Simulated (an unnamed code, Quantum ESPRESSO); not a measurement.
# Al(100) under a row of overlayers, part 6 of 7

Wanted: work-function changes of Al(100) along a row of adsorbates.

Quantum ESPRESSO 7.5; plane-wave DFT, PBEsol, GBRV ultrasoft pseudopotentials; geometry by the unnamed code with PAW datasets.

So far. Step 9 (Ground state, O overlayer): Inside the slab this potential holds the local part of the pseudopotentials, which can be repulsive at the nuclei; only its value in the vacuum has a meaning of its own. Step 10 (Projected density of states, O overlayer): The atomic orbitals miss 1.3 % of the occupied states; for empty states the projections can miss much more.

### Step 11. Geometry from the unnamed code, Cl overlayer

Level of this step: plane-wave DFT, PBE, unnamed-code PAW (unnamed code).

System of this step: Al(100), 5 layers, one monolayer of Cl on hollow sites. The cell holds 6 atoms: 5 Al and 1 Cl. Cell: a = 2.864 Å, b = 2.864 Å, c = 27.100 Å, α = 90.0°, β = 90.0°, γ = 90.0°. It derives from Al. Vacuum lies along c.

Input file input.yaml:

```yaml
crystal:
  lattice:
    - [2.8637824638, 0.0, 0.0]
    - [0.0, 2.8637824638, 0.0]
    - [0.0, 0.0, 27.1]
  atoms:
    - { symbol: Al, position: [0.0, 0.0, 0.3062730627] }
    - { symbol: Al, position: [0.5, 0.5, 0.38099631] }
    - { symbol: Al, position: [0.0, 0.0, 0.4557195572] }
    - { symbol: Al, position: [0.5, 0.5, 0.5304428044] }
    - { symbol: Al, position: [0.0, 0.0, 0.6051660517] }
    - { symbol: Cl, position: [0.5, 0.5, 0.6396293962] }
kpoints:
  mp_grid: { grid: [8, 8, 1] }
hamiltonian:
  xc: pbe
scf:
  occupations: { method: fermi_dirac, width: 0.1 }
  convergence: { dr2_threshold: 1.0e-08 }
efield:
  axis: 3
  dipole_correction: true
  ramp_position: 0.97
  ramp_width: 0.04
relax:
  f_tol: 0.01
  constraints: [{ sites: [0, 1, 2] }]
output:
  write_potential: true
  write_density: true
  volumetric_format: npy
```

Run with:

```bash
$ dft run input.yaml --threads 2 --pin off --max-ram 4096MiB --backend cpu --events-out ev --progress --plain --runs-dir out
```

Numbers of over 12 decimals in the logs are rounded to 6 here.

The program printed:

```text
[...]
Crystal: 6 atoms, lattice volume = 222.254 Å³
Basis set: ecut = 420 eV, 4343 PW (Γ), exchange–correlation on 40×40×384 points (8 copies of the dense FFT grid, shifted against one another)
Bands: 17, of which v1, the nominal top of the filled ones, is band 11 counted from 1 (10 counted from 0)
Symmetry: 8 space group operations
[...]
F+E_penalty+E_count = -3767.06237790 eV   max|allowed force component| = 9.490e-4 eV/Å
  atoms:
    - { symbol: Al, position: [0.0, 0.0, 0.3062730627] }
    - { symbol: Al, position: [0.5, 0.5, 0.380996] }
    - { symbol: Al, position: [0.0, 0.0, 0.455720] }
    - { symbol: Al, position: [0.5, 0.5, 0.528449] }
    - { symbol: Al, position: [0, 0.0, 0.599010] }
    - { symbol: Cl, position: [0.5, 0.5, 0.659525] }
[key lines of the parts left out:]
SCF converged after 6 iterations
Free energy (F): -3767.062378 eV
Fermi energy:    1.276786 eV
Dipole field:    D = -0.007162 V/Å  (p = -0.008797 e·Å, saw-weighted, corrected)
Work function:   Φ+ = 4.3976 eV   Φ− = 4.2035 eV
```

Wall time 45 s (2 threads of Arm Neoverse N1, shared host); peak memory 0.39 GiB; 55 s of CPU time.

Relaxation path:

```
step  energy less that of the first step (eV)  largest force component (eV/Å)
   1                                   0.0000                          5.1902
   2                                  -1.1459                          3.1702
   3                                  -1.7272                          0.3579
   4                                  -1.7529                          0.0685
   5                                  -1.7559                          0.0239
   6                                  -1.7559                          0.0009
```

Forces are held to the 8 operations that the run works with; a distortion that breaks them can't arise in this run.

The atoms that moved most (Å):

```
atom     dx     dy      dz  length
 Cl6  0.000  0.000   0.539   0.539
 Al5  0.000  0.000  -0.167   0.167
 Al4  0.000  0.000  -0.054   0.054
```

The relaxation lowers the energy by 293 meV an atom. Held were the atoms numbered 1, 2 and 3; the forces quoted are those on the free ones.

Read from the output:

| Item | Value |
| --- | --- |
| free energy | -3767.0624 eV |
| energy at zero smearing | -3767.0264 eV |
| smearing term TS | 0.07206 eV |
| Fermi energy | 1.277 eV |
| work function of the upper face | 4.398 eV |
| work function of the lower face | 4.203 eV |
| dipole along the normal | -0.008797 e·Å |

### Step 12. SCF with pw.x, Cl overlayer

Level of this step: plane-wave DFT, PBEsol, GBRV ultrasoft pseudopotentials (Quantum ESPRESSO 7.5).

Input file Cl.esm.in:

```
&control
  prefix = 'Cl.esm'
  outdir = './out'
  pseudo_dir = './pseudo'
  calculation = 'scf'
  tprnfor = .true.
/
&system
  ibrav = 0
  nat = 6
  ntyp = 2
  ecutwfc = 40
  ecutrho = 200
  occupations = 'smearing'
  smearing = 'mv'
  degauss = 0.02
  assume_isolated = 'esm'
  esm_bc = 'bc1'
/
&electrons
  conv_thr = 1e-07
  mixing_beta = 0.4
  electron_maxstep = 120
  mixing_mode = 'local-TF'
/
ATOMIC_SPECIES
  Al  26.9815  al_pbesol_v1.uspp.F.UPF
  Cl  35.4500  cl_pbesol_v1.4.uspp.F.UPF
CELL_PARAMETERS angstrom
  2.86378246380000 0.00000000000000 0.00000000000000
  0.00000000000000 2.86378246380000 0.00000000000000
  0.00000000000000 0.00000000000000 27.10000000000000
ATOMIC_POSITIONS crystal
  Al  0.000000000000 0.000000000000 -0.176625822817
  Al  0.500000000000 0.500000000000 -0.101902575517
  Al  0.000000000000 0.000000000000 -0.027179328317
  Al  0.500000000000 0.500000000000 0.045549743455
  Al  -0.000000000000 0.000000000000 0.116110979550
  Cl  0.500000000000 0.500000000000 0.176625822817
K_POINTS automatic
  8 8 1 0 0 0
```

Run with:

```bash
$ OMP_NUM_THREADS=1 mpirun -n 2 pw.x -nk 2 -in Cl.esm.in > Cl.esm.out
```

The program printed:

```text
[banner, memory and clock lines left out]
Program PWSCF v.7.5 starts

          URL

     Message from routine setup:
     using ibrav=0 with symmetry is DISCOURAGED, use correct ibrav instead

     G-vector sticks info

     bravais-lattice index     =            0
     lattice parameter (alat)  =       5.4118  a.u.
     unit-cell volume          =    1499.8435 (a.u.)^3
     number of atoms/cell      =            6
     number of atomic types    =            2
     number of electrons       =        22.00
     number of Kohn-Sham states=           15
     kinetic-energy cutoff     =      40.0000  Ry
     charge density cutoff     =     200.0000  Ry
     scf convergence threshold =      1.0E-07
     mixing beta               =       0.4000
     number of iterations used =            8  local-TF  mixing
     Exchange-correlation= SLA  PW   PSX  PSC
                           (   1   4  10   8   0   0   0)

     Effective Screening Medium Method
     Boundary Conditions: Vacuum-Slab-Vacuum
     total charge in unit cell        =   0.0000
     grid points for fit at edges     =        4

     celldm(1)=   5.411765  celldm(2)=   0.000000  celldm(3)=   0.000000
     celldm(4)=   0.000000  celldm(5)=   0.000000  celldm(6)=   0.000000

     crystal axes: (cart. coord. in units of alat)
               a(1) = (   1.000000   0.000000   0.000000 )
               a(2) = (   0.000000   1.000000   0.000000 )
               a(3) = (   0.000000   0.000000   9.463009 )

     reciprocal axes: (cart. coord. in units 2 pi/alat)
               b(1) = (  1.000000  0.000000  0.000000 )
               b(2) = (  0.000000  1.000000  0.000000 )
               b(3) = (  0.000000  0.000000  0.105675 )

     PseudoPot. # 1 for Al read from file:
     ./pseudo/al_pbesol_v1.uspp.F.UPF
     Pseudo is Ultrasoft + core correction, Zval =  3.0
     Generated by new atomic code, or converted to UPF format
     Using radial grid of  893 points,  3 beta functions with:
                l(1) =   0
                l(2) =   1
                l(3) =   2
     Q(r) pseudized with  8 coefficients,  rinner =    0.900   0.900   0.900
                                                       0.900   0.900

     PseudoPot. # 2 for Cl read from file:
     ./pseudo/cl_pbesol_v1.4.uspp.F.UPF
     Pseudo is Ultrasoft + core correction, Zval =  7.0
     Generated by new atomic code, or converted to UPF format
     Using radial grid of  909 points,  6 beta functions with:
                l(1) =   0
                l(2) =   0
                l(3) =   1
                l(4) =   1
                l(5) =   2
                l(6) =   2
     Q(r) pseudized with  8 coefficients,  rinner =    1.300   1.300   1.300
                                                       1.300   1.300

     atomic species   valence    mass     pseudopotential
     Al                3.00    26.98150     Al( 1.00)
     Cl                7.00    35.45000     Cl( 1.00)

      8 Sym. Ops. (no inversion) found

   Cartesian axes

     site n.     atom                  positions (alat units)
         1        Al     tau(   1) = (   0.0000000   0.0000000  -1.6714118  )
         2        Al     tau(   2) = (   0.5000000   0.5000000  -0.9643050  )
         3        Al     tau(   3) = (   0.0000000   0.0000000  -0.2571982  )
         4        Al     tau(   4) = (   0.5000000   0.5000000   0.4310376  )
         5        Al     tau(   5) = (   0.0000000   0.0000000   1.0987593  )
         6        Cl     tau(   6) = (   0.5000000   0.5000000   1.6714118  )

     number of k points=    15  Marzari-Vanderbilt smearing, width (Ry)=  0.0200
                       cart. coord. in units 2pi/alat
        k(    1) = (   0.0000000   0.0000000   0.0000000), wk =   0.0312500
        k(    2) = (   0.0000000   0.1250000   0.0000000), wk =   0.1250000
        k(    3) = (   0.0000000   0.2500000   0.0000000), wk =   0.1250000
        k(    4) = (   0.0000000   0.3750000   0.0000000), wk =   0.1250000
        k(    5) = (   0.0000000  -0.5000000   0.0000000), wk =   0.0625000
        k(    6) = (   0.1250000   0.1250000   0.0000000), wk =   0.1250000
        k(    7) = (   0.1250000   0.2500000   0.0000000), wk =   0.2500000
        k(    8) = (   0.1250000   0.3750000   0.0000000), wk =   0.2500000
        k(    9) = (   0.1250000  -0.5000000   0.0000000), wk =   0.1250000
        k(   10) = (   0.2500000   0.2500000   0.0000000), wk =   0.1250000
        k(   11) = (   0.2500000   0.3750000   0.0000000), wk =   0.2500000
        k(   12) = (   0.2500000  -0.5000000   0.0000000), wk =   0.1250000
        k(   13) = (   0.3750000   0.3750000   0.0000000), wk =   0.1250000
        k(   14) = (   0.3750000  -0.5000000   0.0000000), wk =   0.1250000
        k(   15) = (  -0.5000000  -0.5000000   0.0000000), wk =   0.0312500

     Dense  grid:    71623 G-vectors     FFT dimensions: (  25,  25, 240)

     Smooth grid:    51267 G-vectors     FFT dimensions: (  24,  24, 216)

     Initial potential from superposition of free atoms

     starting charge      21.9882, renormalised to      22.0000

     negative rho (up, down):  1.418E-02 0.000E+00
     Starting wfcs are   24 randomized atomic wfcs

     Self-consistent Calculation

     iteration #  1     ecut=    40.00 Ry     beta= 0.40
     Davidson diagonalization with overlap
     ethr =  1.00E-02,  avg # of iterations =  4.9

     negative rho (up, down):  1.483E-02 0.000E+00

     total energy              =     -66.36585887 Ry
     estimated scf accuracy    <       0.32208174 Ry

     iteration #  2     ecut=    40.00 Ry     beta= 0.40
     Davidson diagonalization with overlap
     ethr =  1.46E-03,  avg # of iterations =  5.1

     negative rho (up, down):  1.510E-02 0.000E+00

     total energy              =     -66.48530244 Ry
     estimated scf accuracy    <       0.24526934 Ry

     iteration #  3     ecut=    40.00 Ry     beta= 0.40
     Davidson diagonalization with overlap
     ethr =  1.11E-03,  avg # of iterations =  1.1

     negative rho (up, down):  1.520E-02 0.000E+00

     total energy              =     -66.48563246 Ry
     estimated scf accuracy    <       0.13293610 Ry

     iteration #  4     ecut=    40.00 Ry     beta= 0.40
     Davidson diagonalization with overlap
     ethr =  6.04E-04,  avg # of iterations =  3.7

     negative rho (up, down):  1.387E-02 0.000E+00

     total energy              =     -66.51178273 Ry
     estimated scf accuracy    <       0.08606925 Ry

     iteration #  5     ecut=    40.00 Ry     beta= 0.40
     Davidson diagonalization with overlap
[...]
estimated scf accuracy    <       0.00016825 Ry

     iteration # 31     ecut=    40.00 Ry     beta= 0.40
     Davidson diagonalization with overlap
     c_bands:  1 eigenvalues not converged
     c_bands:  1 eigenvalues not converged
     ethr =  1.35E-07,  avg # of iterations =  3.5

     negative rho (up, down):  1.428E-02 0.000E+00

     total energy              =     -66.53231721 Ry
     estimated scf accuracy    <       0.00012355 Ry

     iteration # 32     ecut=    40.00 Ry     beta= 0.40
     Davidson diagonalization with overlap
     ethr =  1.35E-07,  avg # of iterations =  2.1

     negative rho (up, down):  1.448E-02 0.000E+00

     total energy              =     -66.53225914 Ry
     estimated scf accuracy    <       0.00005616 Ry

     iteration # 33     ecut=    40.00 Ry     beta= 0.40
     Davidson diagonalization with overlap
     ethr =  1.35E-07,  avg # of iterations =  3.3

     negative rho (up, down):  1.444E-02 0.000E+00

     total energy              =     -66.53227836 Ry
     estimated scf accuracy    <       0.00001764 Ry

     iteration # 34     ecut=    40.00 Ry     beta= 0.40
     Davidson diagonalization with overlap
     ethr =  8.02E-08,  avg # of iterations =  3.9

     negative rho (up, down):  1.445E-02 0.000E+00

     total energy              =     -66.53227550 Ry
     estimated scf accuracy    <       0.00000280 Ry

     iteration # 35     ecut=    40.00 Ry     beta= 0.40
     Davidson diagonalization with overlap
     c_bands:  1 eigenvalues not converged
     c_bands:  1 eigenvalues not converged
     ethr =  1.27E-08,  avg # of iterations = 10.6

     negative rho (up, down):  1.435E-02 0.000E+00

     total energy              =     -66.53229788 Ry
     estimated scf accuracy    <       0.00000217 Ry

     iteration # 36     ecut=    40.00 Ry     beta= 0.40
     Davidson diagonalization with overlap
     c_bands:  1 eigenvalues not converged
     ethr =  9.86E-09,  avg # of iterations =  2.4

     negative rho (up, down):  1.434E-02 0.000E+00

     total energy              =     -66.53230116 Ry
     estimated scf accuracy    <       0.00000169 Ry

     iteration # 37     ecut=    40.00 Ry     beta= 0.40
     Davidson diagonalization with overlap
     c_bands:  1 eigenvalues not converged
     ethr =  7.66E-09,  avg # of iterations =  2.5

     negative rho (up, down):  1.433E-02 0.000E+00

     total energy              =     -66.53230023 Ry
     estimated scf accuracy    <       0.00000145 Ry

     iteration # 38     ecut=    40.00 Ry     beta= 0.40
     Davidson diagonalization with overlap
     c_bands:  1 eigenvalues not converged
     ethr =  6.58E-09,  avg # of iterations =  5.7

     negative rho (up, down):  1.434E-02 0.000E+00

     total energy              =     -66.53230202 Ry
     estimated scf accuracy    <       0.00000041 Ry

     iteration # 39     ecut=    40.00 Ry     beta= 0.40
     Davidson diagonalization with overlap
     c_bands:  1 eigenvalues not converged
     ethr =  1.86E-09,  avg # of iterations =  7.0

     negative rho (up, down):  1.434E-02 0.000E+00

     total energy              =     -66.53230051 Ry
     estimated scf accuracy    <       0.00000034 Ry

     iteration # 40     ecut=    40.00 Ry     beta= 0.40
     Davidson diagonalization with overlap
     ethr =  1.54E-09,  avg # of iterations =  4.5

     negative rho (up, down):  1.433E-02 0.000E+00

     End of self-consistent calculation

          k = 0.0000 0.0000 0.0000 (  6479 PWs)   bands (ev):

   -22.4818 -15.3550 -14.4678 -13.0724 -11.3559  -9.4205  -7.1698  -7.0264
    -7.0264  -4.1855  -1.9782  -0.5549  -0.2244   0.1143   0.4723

          k = 0.0000 0.1250 0.0000 (  6455 PWs)   bands (ev):

   -22.3183 -15.0787 -14.1986 -12.8189 -11.1199  -9.1919  -8.2691  -6.9208
    -6.9093  -3.9115  -2.2163  -1.6205  -1.3649  -0.1729  -0.0893

          k = 0.0000 0.2500 0.0000 (  6429 PWs)   bands (ev):

   -21.8778 -14.2604 -13.4115 -12.1081 -10.5647 -10.2029  -8.5233  -6.6490
    -6.1799  -5.4929  -4.5983  -3.2633  -3.0790  -1.1592  -0.8291

          k = 0.0000 0.3750 0.0000 (  6409 PWs)   bands (ev):

   -21.3462 -13.0758 -12.4670 -11.7524 -10.7648  -9.4204  -8.3655  -7.5291
    -7.3127  -6.3480  -5.8961  -4.9324  -3.9079  -2.2757  -1.2840

          k = 0.0000-0.5000 0.0000 (  6386 PWs)   bands (ev):

   -21.0857 -13.1858 -11.1799 -10.8204 -10.4541  -9.9015  -9.3152  -8.1839
    -7.7429  -6.2592  -6.2129  -5.6242  -3.8358  -2.7905  -1.9227

          k = 0.1250 0.1250 0.0000 (  6443 PWs)   bands (ev):

   -22.1562 -14.8031 -13.9304 -12.5670 -10.8852  -8.9645  -8.2387  -8.0175
    -6.6525  -3.6487  -2.4991  -1.6556  -1.3846  -0.9964  -0.3352

          k = 0.1250 0.2500 0.0000 (  6443 PWs)   bands (ev):

   -21.7203 -13.9877 -13.1473 -11.8625 -10.3517 -10.0193  -8.2959  -7.7658
    -5.9235  -5.2654  -4.3770  -3.0435  -2.8521  -1.0354  -0.8751

          k = 0.1250 0.3750 0.0000 (  6409 PWs)   bands (ev):

   -21.1953 -12.8318 -12.2262 -11.5159 -10.5420  -9.1900  -8.1077  -7.3974
    -7.2702  -7.0491  -5.6467  -4.6802  -3.6709  -2.0627  -1.0563

          k = 0.1250-0.5000 0.0000 (  6384 PWs)   bands (ev):

   -20.9388 -12.9843 -10.9498 -10.5532 -10.2120  -9.6395  -9.0731  -7.9214
    -7.5268  -7.1665  -6.0077  -5.3758  -3.5969  -2.5432  -1.7191

          k = 0.2500 0.2500 0.0000 (  6428 PWs)   bands (ev):

   -21.2978 -13.1844 -12.3809 -11.1803  -9.8410  -9.6938  -9.4307  -7.6123
    -5.1914  -5.0688  -4.1925  -3.6421  -2.8224  -2.7387  -2.3149

          k = 0.2500 0.3750 0.0000 (  6392 PWs)   bands (ev):

   -20.7926 -12.1597 -11.5141 -10.8418  -9.9568  -9.1704  -8.5074  -7.3551
    -6.5454  -6.3799  -4.9398  -3.9773  -3.0162  -2.9317  -2.1932

          k = 0.2500-0.5000 0.0000 (  6338 PWs)   bands (ev):

   -20.5476 -12.4275 -10.3735  -9.7582  -9.5134  -8.9066  -8.8598  -8.3584
    -7.1500  -6.8328  -5.2751  -4.6883  -2.9517  -1.8758  -1.8290

          k = 0.3750 0.3750 0.0000 (  6394 PWs)   bands (ev):

   -20.3156 -11.4515 -10.9101 -10.2790  -9.6144  -8.8554  -7.4223  -6.6225
    -5.7348  -5.4919  -5.1387  -4.3536  -4.2621  -3.4499  -2.6036

          k = 0.3750-0.5000 0.0000 (  6362 PWs)   bands (ev):

   -20.0867 -11.7141 -10.7920  -9.1805  -8.4688  -8.2981  -7.5941  -7.2380
    -5.9536  -5.7922  -4.4100  -4.0950  -3.9137  -3.6171  -3.6158

          k =-0.5000-0.5000 0.0000 (  6344 PWs)   bands (ev):

   -19.8668 -11.3383 -11.3383  -8.7708  -7.1416  -7.1416  -6.2507  -6.2507
    -6.0827  -5.6664  -5.3251  -4.7731  -4.7731  -4.3937  -4.2867

     the Fermi energy is    -4.3709 ev

!    total energy              =     -66.53230501 Ry
     estimated scf accuracy    <       0.00000004 Ry
     smearing contrib. (-TS)   =      -0.00047775 Ry
     internal energy E=F+TS    =     -66.53182726 Ry

     The total energy is F=E-TS. E is the sum of the following terms:
     one-electron contribution =    1591.20892637 Ry
     hartree contribution      =    -794.20382871 Ry
     xc contribution           =     -30.61770400 Ry
     ewald contribution        =    -832.91922092 Ry

     convergence has been achieved in  40 iterations

     negative rho (up, down):  1.433E-02 0.000E+00

     Forces acting on atoms (cartesian axes, Ry/au):

     atom    1 type  1   force =     0.00000000    0.00000000    0.00030548
     atom    2 type  1   force =     0.00000000    0.00000000    0.00368060
     atom    3 type  1   force =     0.00000000    0.00000000   -0.00137084
     atom    4 type  1   force =     0.00000000    0.00000000   -0.00070407
     atom    5 type  1   force =     0.00000000    0.00000000    0.00447210
     atom    6 type  2   force =     0.00000000    0.00000000   -0.00663838

     Total force =     0.008949     Total SCF correction =     0.000324

     XML data file, charge density, pseudopotentials, collected wavefunctions

Note: The following floating-point exceptions are signalling: IEEE_DIVIDE_BY_ZERO IEEE_UNDERFLOW_FLAG
Note: The following floating-point exceptions are signalling: IEEE_DIVIDE_BY_ZERO IEEE_UNDERFLOW_FLAG
```

This step gave:

| Item | Value |
| --- | --- |
| free energy | -905.2181 eV |
| Fermi energy | -4.371 eV |
| vacuum line at the lower end of the cell, over the Fermi level | 4.299 eV |
| vacuum line at the upper end of the cell, over the Fermi level | 4.443 eV |

The potential energy, planar mean oscillates, so the rows of the table below give means over windows of 1.92 Å about each position, cut where the curve ends. Its maxima inside the range that stand out by 2 % of the span (Å: eV): -3.7: -1.97, -1.7: -1.96, 0.2: -2.32, 2.1: -2.72, 4.0: -4.83. Its minima: -4.7: -11.4, -2.7: -11.6, -0.7: -11.5, 1.2: -11.8, 3.2: -12.4, 4.7: -18.3.

Electrostatic potential energy of an electron; zero at the Fermi level. The potential energy, planar mean by z; means over each step:

```
 z (Å)  potential energy, planar mean (eV)
-12.59                                4.30
-10.67                                4.30
 -8.75                                4.30
 -6.83                                3.66
 -4.91                               -6.26
 -2.99                               -6.81
 -1.07                               -6.72
  0.85                               -6.96
  2.77                               -7.49
  4.69                               -9.00
  6.61                                4.00
  8.53                                4.44
 10.45                                4.44
 12.37                                4.44
```

The covered face stands at 4.44 eV against 4.24 eV when clean.

Inside the slab this potential holds the local part of the pseudopotentials, which can be repulsive at the nuclei; only its value in the vacuum has a meaning of its own.

(Part 6 of 7 ends here.)

[Logs are printed without paths, hosts, clocks, repeated set-up lines and the standing remarks that a program may print on its own settings, such as how far it seeks lower states.]

[Hosts, paths, dates, database ids (printed as entryN), source tags and the programs' standing remarks are cut or masked in the printed files.]

[Maps of the electrostatic potential energy from the unnamed code leave out the sawtooth potential of an applied field or a dipole correction, so their vacuum need not be flat; planar profiles and work functions include it.]
